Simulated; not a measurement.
# Mo/GaN/ZrN: predicting the conductance of a thicker barrier

Set-up. Plane waves with PAW datasets, PBE. Interfaces are relaxed in a short slab (with D3(BJ) where the barrier is layered), set between ideal electrode layers that go on as semi-infinite leads, and the zero-bias conductance G at 300 K comes from T(E) on a typed mesh. The error is the largest of the program's estimates from energy step, mesh, the leads' potential steps and neutrality; its separate bound for narrow resonances between the energies solved isn't counted and can be far larger. The lower electrode is Mo (bcc 001), the upper ZrN (rock salt 001) and the barrier GaN (zinc blende 001), on a net of side 3.184 Å; d is the distance between the electrodes' last planes.

Runs in hand:

| planes in the barrier | d (Å) | G (S/m²) | error (%) | lead step (meV) |
| --- | --- | --- | --- | --- |
| 4 | 7.07 | 1.76e13 | 58 | 56 |
| 6 | 9.37 | 1.12e13 | 93 | 57 |

Task: A further run has 8 planes, d = 11.67 Å. Fit G ∝ exp(−βd) to the rows shown and predict its conductance.

Working: Through two points, β = ln(1.76e13 / 1.12e13) / (9.37 − 7.07) = 0.45 / 2.30 = 0.195 Å⁻¹. From the last point shown, G = 1.12e13 × exp(−0.195 × 2.30) = 7.19e12 S/m².

What the calculation gave: The run gave 7.30e12 S/m², with an error estimate of 132 % and a lead step of 57 meV. The prediction is 0.985 times that, a miss under 10 %.

**Limits.** The interfaces are ideal, one cell wide, strained to a common net and relaxed from one registry with their symmetry kept. PBE's gaps are too small, so true decay constants are likely larger where the Fermi level lies deep in a gap. No spin-orbit coupling, phonons, disorder or image charges enter. The rows shown are chosen by tests on error estimates (under 100 to 120 %), lead steps (under 150 meV, though the program warns over 25), intact interfaces and, for fits, a steady trend in the rows shown; the data set holds 414 series of this kind, and not all pass.

Measured cost of this study's runs, whether or not they are used above (PBE, cutoff 420 eV), all on 4 threads of Arm Neoverse V1, shared host:

| run | formula | atoms | k-mesh | wall time |
| --- | --- | --- | --- | --- |
| cell relaxation | Mo | 2 | 10×10×10 | 5.3 s |
| cell relaxation | ZrN | 4 | 10×10×7 | 7.1 s |
| relaxation of atoms | ZrGaMoN2 | 20 | 8×8×1 | 5.1 min |
| SCF and transmission | Zr12Ga2Mo11N14 | 39 | 8×8×1 | 14 min |
| SCF and transmission | Zr12Ga3Mo11N15 | 41 | 8×8×1 | 16 min |
| SCF and transmission | Zr12Ga4Mo11N16 | 43 | 8×8×1 | 15 min |
